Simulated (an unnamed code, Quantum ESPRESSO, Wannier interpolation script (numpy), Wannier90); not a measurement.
# honeycomb GaBi sheet capped with F on both sides: intrinsic spin Hall effect

Aim: the intrinsic spin Hall conductivity of honeycomb GaBi sheet capped with F on both sides and its change with filling.

Calculated with the unnamed code; PBE, plane waves, spinors with spin–orbit coupling; Wannier interpolation.

**1. Starting point**

The cell holds 4 atoms: 1 Ga, 1 Bi and 2 F. Its edges and angles: a = 4.788 Å, b = 4.788 Å, c = 17.440 Å, α = 90.0°, β = 90.0°, γ = 120.0°. own sheet built from covalent radii, 13 A of vacuum; start for a relaxation. Vacuum lies along c.

Structure file:

```cif
data_structure
_symmetry_space_group_name_H-M 'P 1'
_symmetry_Int_Tables_number 1
_cell_length_a 4.7876
_cell_length_b 4.7876
_cell_length_c 17.4400
_cell_angle_alpha 90.000
_cell_angle_beta 90.000
_cell_angle_gamma 120.000
_cell_volume 346.19
loop_
_atom_site_label
_atom_site_type_symbol
_atom_site_fract_x
_atom_site_fract_y
_atom_site_fract_z
_atom_site_occupancy
Ga1 Ga 0.33333 0.66667 0.52093 1
Bi2 Bi 0.66667 0.33333 0.48653 1
F3 F 0.33333 0.66667 0.62357 1
F4 F 0.66667 0.33333 0.36898 1
```

 

**2. Coarse relaxation**

The built sheet is only a guess, so atoms and in-plane cell are relaxed first, cheaply: no spin–orbit coupling and a coarse mesh. The height of the cell is held.

The input, input.yaml:

```yaml
crystal:
  lattice:
    - [4.787586, 0.0, 0.0]
    - [-2.393793, 4.146171, 0.0]
    - [0.0, 0.0, 17.44]
  atoms:
    - { symbol: Ga, position: [0.33333333, 0.66666667, 0.5209289] }
    - { symbol: Bi, position: [0.66666667, 0.33333333, 0.48652523] }
    - { symbol: F, position: [0.33333333, 0.66666667, 0.62356651] }
    - { symbol: F, position: [0.66666667, 0.33333333, 0.36897936] }
kpoints:
  mp_grid: { grid: [4, 4, 1] }
scf:
  occupations: { method: fermi_dirac, width: 0.05 }
  max_iter: 100
hamiltonian:
  xc: pbe
relax:
  adjacent_minimum: "off"
  f_tol: 0.05
  max_steps: 40
  cell: { fix: [c, alpha, beta] }
```

Started as:

```sh
dft run input.yaml --threads 4 --pin off --max-ram 10240MiB --backend cpu --events-out ev --progress --plain --runs-dir out
```

Numbers of over 12 decimals in the logs are rounded to 6 here.

Output:

```text
Engine: dft, aarch64-unknown-linux-gnu
Pseudopotentials: kind: paw
Pseudopotential: Ga, paw, valence charge 13, recommended cutoff 420 eV (normal), Ga.paw
Pseudopotential: Bi, paw, valence charge 15, recommended cutoff 420 eV (normal), Bi.paw
Pseudopotential: F, paw, valence charge 7, recommended cutoff 420 eV (normal), F.paw
Functional definition: PBE
  parameter kappa = 0.804
[...]
cell:  # Å, volume = 360.1432 Å³
    - [4.883139, 0, 0]
    - [-2.441569, 4.228922, 0]
    - [0, 0, 17.44]
  atoms:
    - { symbol: Ga, position: [0.333333, 0.666667, 0.517717] }
    - { symbol: Bi, position: [0.666667, 0.333333, 0.489069] }
    - { symbol: F, position: [0.333333, 0.666667, 0.620989] }
    - { symbol: F, position: [0.666667, 0.333333, 0.372225] }
[key lines of the parts left out:]
SCF converged after 6 iterations
Free energy (F): -17795.801534 eV
Fermi energy:    -3.916179 eV
P = ⅓ Tr σ = 0.0112 GPa (0.112 kbar)
```

Elapsed: 6.3 s, on 4 threads of Arm Neoverse V2, shared host; peak memory 0.59 GiB; 20 s of CPU time.

Relaxation path:

```
step  energy less that of the first step (eV)  largest force component (eV/Å)  pressure (GPa)  volume (Å³)
   1                                   0.0000                          0.2650            0.15       346.19
   2                                   0.0309                          0.4744            0.33       356.58
   3                                  -0.0153                          0.0577            0.07       355.02
   4                                  -0.0150                          0.0224            0.00       357.91
  5*                                  -0.0227                          0.0228            0.04       357.91
   6                                  -0.0221                          0.0070            0.01       360.14
  7*                                  -0.0232                          0.0069            0.01       360.14
```

Relaxation steps marked * repeat the geometry before them on a plane-wave basis chosen anew for their cell, so energy and pressure can jump there. Relaxation step 2 was tried and not accepted.

Forces are held to the 6 operations that the run works with; a distortion that breaks them can't arise in this run.

```
cell as run  before  after  change
      a (Å)   4.788  4.883  +2.0 %
      b (Å)   4.788  4.883  +2.0 %
```

The atoms that moved most (Å, along periodic axes as changes of fractional coordinates times the final cell, across vacuum about the mean position):

```
atom     dx     dy      dz  length
  F4  0.000  0.000   0.057   0.057
 Ga1  0.000  0.000  -0.056   0.056
  F3  0.000  0.000  -0.045   0.045
 Bi2  0.000  0.000   0.044   0.044
```

**3. Relaxation**

A finer mesh and a tighter force limit carry the relaxation on; a new start also renews the basis for the changed cell.

The input, input.yaml:

```yaml
crystal:
  lattice:
    - [4.8831387353, 0.0, 0.0]
    - [-2.4415693676, 4.228922195, 0.0]
    - [0.0, 0.0, 17.44]
  atoms:
    - { symbol: Ga, position: [0.3333333333, 0.6666666667, 0.517717096] }
    - { symbol: Bi, position: [0.6666666667, 0.3333333333, 0.4890692055] }
    - { symbol: F, position: [0.3333333333, 0.6666666667, 0.6209885656] }
    - { symbol: F, position: [0.6666666667, 0.3333333333, 0.372225133] }
kpoints:
  mp_grid: { grid: [6, 6, 1] }
scf:
  occupations: { method: fermi_dirac, width: 0.05 }
  max_iter: 100
hamiltonian:
  xc: pbe
relax:
  adjacent_minimum: "off"
  f_tol: 0.01
  max_steps: 60
  cell: { fix: [c, alpha, beta] }
```

Output:

```text
[...]
Crystal: 4 atoms, lattice volume = 360.143 Å³
Basis set: ecut = 420 eV, 7013 PW (Γ), exchange–correlation on 72×72×240 points (8 copies of the dense FFT grid, shifted against one another)
Bands: 26, of which v1, the nominal top of the filled ones, is band 21 counted from 1 (20 counted from 0)
Symmetry: 6 space group operations
[...]
k-points: 7 of 36 (time reversal used)
[...]
--- Relaxed structure (4 steps of the walk, 3 accepted, 1 SCFs on fresh bases) ---
[...]
cell:  # Å, volume = 356.4705 Å³
    - [4.858176, -2.8719909851143477e-11, 0]
    - [-2.429088, 4.207304, 0]
    - [0, 0, 17.44]
  atoms:
    - { symbol: Ga, position: [0.333333, 0.666667, 0.518309] }
    - { symbol: Bi, position: [0.666667, 0.333333, 0.488503] }
    - { symbol: F, position: [0.333333, 0.666667, 0.621507] }
    - { symbol: F, position: [0.666667, 0.333333, 0.371681] }
[key lines of the parts left out:]
SCF converged after 6 iterations
Free energy (F): -17795.848528 eV
Fermi energy:    -3.898854 eV
P = ⅓ Tr σ = -0.0059 GPa (-0.059 kbar)
```

It took 5.9 s on 4 threads; peak memory 0.64 GiB; 22 s of CPU time.

Step by step:

```
step  energy less that of the first step (eV)  largest force component (eV/Å)  pressure (GPa)  volume (Å³)
   1                                   0.0000                          0.0299           -0.05       360.14
   2                                   0.0001                          0.0844           -0.07       357.44
   3                                  -0.0025                          0.0150           -0.02       357.29
   4                                  -0.0030                          0.0043            0.00       356.47
  5*                                  -0.0014                          0.0041           -0.01       356.47
```

Relaxation steps marked * repeat the geometry before them on a plane-wave basis chosen anew for their cell, so energy and pressure can jump there. Relaxation step 2 was tried and not accepted.

Forces are held to the 6 operations that the run works with; a distortion that breaks them can't arise in this run.

```
cell as run  before  after  change
      a (Å)   4.883  4.858  -0.5 %
      b (Å)   4.883  4.858  -0.5 %
```

The atoms that moved most (Å, along periodic axes as changes of fractional coordinates times the final cell, across vacuum about the mean position):

```
atom     dx     dy      dz  length
 Ga1  0.000  0.000   0.010   0.010
 Bi2  0.000  0.000  -0.010   0.010
  F4  0.000  0.000  -0.009   0.009
  F3  0.000  0.000   0.009   0.009
```

Final coordinates:

```xyz
4
Lattice="4.8582 0.0000 0.0000 -2.4291 4.2073 0.0000 0.0000 0.0000 17.4400" Properties=species:S:1:pos:R:3
Ga    0.0000    2.8049    9.0393
Bi    2.4291    1.4024    8.5195
F     0.0000    2.8049   10.8391
F     2.4291    1.4024    6.4821
```

**4. Self-consistent run**

Without spin–orbit coupling the spin Hall conductivity of a non-magnetic crystal vanishes, so the run uses two-component states. It also sets the energy scale for the windows of the Wannier step. A path through the zone is solved too, as a test for the model.

The input, input.yaml:

```yaml
crystal:
  lattice:
    - [4.8581757509, 0.0, 0.0]
    - [-2.4290878754, 4.2073036163, 0.0]
    - [0.0, 0.0, 17.44]
  atoms:
    - { symbol: Ga, position: [0.3333333333, 0.6666666667, 0.5183089941] }
    - { symbol: Bi, position: [0.6666666667, 0.3333333333, 0.4885034027] }
    - { symbol: F, position: [0.3333333333, 0.6666666667, 0.6215067089] }
    - { symbol: F, position: [0.6666666667, 0.3333333333, 0.3716808944] }
kpoints:
  mp_grid: { grid: [5, 5, 1] }
  band_path:
    path:
      - [0.0, 0.0, 0.0]
      - [0.5, 0.0, 0.0]
      - [0.3333333333, 0.3333333333, 0.0]
      - [0.0, 0.0, 0.0]
    npoints: 15
scf:
  occupations: { method: fermi_dirac, width: 0.05 }
  n_extra_bands: 12
  max_iter: 120
hamiltonian:
  xc: pbe
magnetization:
  noncollinear: true
  spin_orbit: true
output:
  write_bands: true
  eigenvalues: true
checkpoint:
  write: ck
```

Output:

```text
[...]
non-collinear run that drives no moment, with spin-orbit: no starting moment large enough to seed its density (crystal.atoms[].spin), no starting occupations that ask for one, no magnetisation constraint and no magnetic field, so the semilocal B_xc is pinned to zero
Crystal: 4 atoms, lattice volume = 356.470 Å³
Basis set: ecut = 420 eV, 6953 PW (Γ)
Bands: 54, of which v1, the nominal top of the filled ones, is band 42 counted from 1 (41 counted from 0)
Symmetry: 6 space group operations + 6 with time reversal
[...]
k-points: 5 of 25 (time reversal used)
Projection manifold: j_resolved (fully-relativistic pseudo-atomic orbitals)
[...]
SCF iter   1: F=—  HF=-17840.169490 eV  |F-HF|=—  |Δ(HF+E_count)|=         —  Δρ=4.44e-2  dr2=8.08e0  dr2_m=0.00e0 (ungated)  ethr=3.10e-3  |M|=0.00e0 ∫|m|=0.00e0 μB  |m|>n=0.0e0 m-floor=0.0e0 τ_xc=0.0e0  β_m=0.30  ⟨swp⟩=11.0  Hψ=1544  notcnv=0  defer=1
[...]
spin=Noncollinear: Resta preconditioning applied to the charge; magnetization (m_x, m_y, m_z) channels mix plain (no charge-response kernel on spin).
SCF iter   2: F=—  HF=-17837.927161 eV  |F-HF|=—  |Δ(HF+E_count)|=    2.24e0  Δρ=1.50e-2  dr2=6.82e-1  dr2_m=0.00e0 (ungated)  ethr=3.10e-3  |M|=0.00e0 ∫|m|=0.00e0 μB  |m|>n=0.0e0 m-floor=0.0e0 τ_xc=0.0e0  β_m=0.34  ⟨swp⟩=3.0  Hψ=555  notcnv=0  defer=32
[...]
SCF iter   9: F=-17837.746917 eV  HF=-17837.746917 eV  |F-HF|=7.15e-8  |Δ(HF+E_count)|=   1.82e-7  Δρ=6.95e-6  dr2=8.42e-8  dr2_m=0.00e0 (ungated)  ethr=2.38e-10  |M|=0.00e0 ∫|m|=0.00e0 μB  |m|>n=0.0e0 m-floor=0.0e0 τ_xc=0.0e0  ⟨swp⟩=12.2  Hψ=1532  notcnv=0
SCF 1 converged in 9 iterations: F = -17837.746917 eV  dr2 = 8.42e-8
[...]
NSCF: frozen V_eff on 46 k-points
SCF converged after 9 iterations
Magnetization: |M| = 0.0000 μB,  M = (+0.0000, +0.0000, +0.0000) μB
Absolute magnetization: 0.0000 μB (∫|m|)
  site 0: m = (+0.0000, +0.0000, +0.0000) μB, |m| = 0.0000 μB  (R = 0.74 Å)
  site 1: m = (+0.0000, +0.0000, +0.0000) μB, |m| = 0.0000 μB  (R = 0.84 Å)
  site 2: m = (+0.0000, +0.0000, +0.0000) μB, |m| = 0.0000 μB  (R = 0.74 Å)
  site 3: m = (+0.0000, +0.0000, +0.0000) μB, |m| = 0.0000 μB  (R = 0.84 Å)
Free energy (F): -17837.746917 eV
[...]
Internal energy: -17837.746905 eV  (E = F + TS)
E sigma→0 (E₀):  -17837.746911 eV
Entropy (-TS):   -0.000012 eV (-0.003 meV/atom)
Fermi energy:    -3.855329 eV
[...]
--- Band table (eV; the first three rows and the last of 5) ---
  k-point 0: bands = [... 38 lower, -4.9381, -4.9381, -4.5065, -4.5065, -3.4118, -3.4118, -2.0537, -2.0537, ... 8 higher]
  k-point 1: bands = [... 38 lower, -6.0699, -5.8864, -4.4982, -4.3576, -2.7755, -2.5688, -1.8279, -1.7099, ... 8 higher]
  k-point 2: bands = [... 38 lower, -6.5140, -6.4746, -4.7578, -4.7283, -2.5285, -2.4725, -1.2433, -1.2066, ... 8 higher]
  k-point 4: bands = [... 38 lower, -6.5853, -6.5147, -5.5374, -4.9998, -1.8552, -1.0142, -0.7836, -0.6352, ... 8 higher]
```

Elapsed: 32 s, on 4 threads; peak memory 1.7 GiB; 2.1 min of CPU time.

The column dr2 measures how far the density is from self-consistency, as an energy; F and HF (Harris–Foulkes) agree once it is small.

This step gave:

```
Fermi energy                      : -3.855 eV
gap, the smaller of mesh and path : 0.757 eV
```

The run, held to time reversal, converged; its Fermi energy lies at -3.86 eV on this program's zero.

**5. Topological invariants**

The run restarts from the converged density, follows the filled states over planes of the zone, and reads parities where the symmetry of the state allows it.

input.yaml, the sections that differ from step 4:

```yaml
kpoints:
  mp_grid: { grid: [5, 5, 1] }
checkpoint:
  read: ck
output:
  topological_invariants: true
# crystal, scf, hamiltonian, magnetization: as in step 4
```

Output:

```text
[...]
Crystal: 4 atoms, lattice volume = 356.470 Å³
Basis set: ecut = 420 eV, 6953 PW (Γ)
Bands: 54, of which v1, the nominal top of the filled ones, is band 42 counted from 1 (41 counted from 0)
Symmetry: 6 space group operations + 6 with time reversal
[...]
k-points: 5 of 25 (time reversal used)
[...]
--- Topological invariants of the lowest 42 bands, as many as the electrons (of this functional, at the state reached) ---
  two sampled axes: the sheet's index is ν = 1
  bands 42 and 43 are separated throughout the plane, as estimated from the states at the SCF's k-points
  smallest direct gap kept (no minimum is searched for): 0.9203 eV, known to 8.5e-4 eV, at k = (0.0500, 0.0500, 0.0000) in reciprocal vectors
  plane       ν
  k3 = 0      1
[key lines of the parts left out:]
Converged-ψ floor refinement (derivative, response, wavefunction or occupation consumer): ⟨swp⟩=7.6  Hψ=1951  notcnv=0
SCF converged after 3 iterations
Magnetization: |M| = 0.0000 μB,  M = (+0.0000, +0.0000, +0.0000) μB
Free energy (F): -17837.746917 eV
Fermi energy:    -3.855484 eV
```

It took 24 s on 4 threads; peak memory 1.6 GiB; 87 s of CPU time.

Planes of the zone:

```
normal   place  result
    b3  centre   ν = 1
```

The Z₂ index is 1: the filled bands are those of a quantum spin Hall system, with protected edge states across the direct gap.

(Part 1 of 2 ends here.)

[Logs and program files are shortened in this print: banners, set-up blocks, solver, clock and traceback lines can be left out without a mark of their own.]

[Logs are printed without paths, hosts, clocks, repeated set-up lines and the standing remarks that a program may print on its own settings, such as how far it seeks lower states.]

[Hosts, paths, dates, database ids (printed as entryN), source tags and the programs' standing remarks are cut or masked in the printed files.]

[Where a cell is said to come from a database of computed structures, the database is the Materials Project.]

[Lattice constants of own cells that a recipe calls measured were typed without a cited source.]

[This study's Quantum ESPRESSO runs used version 7.5.]
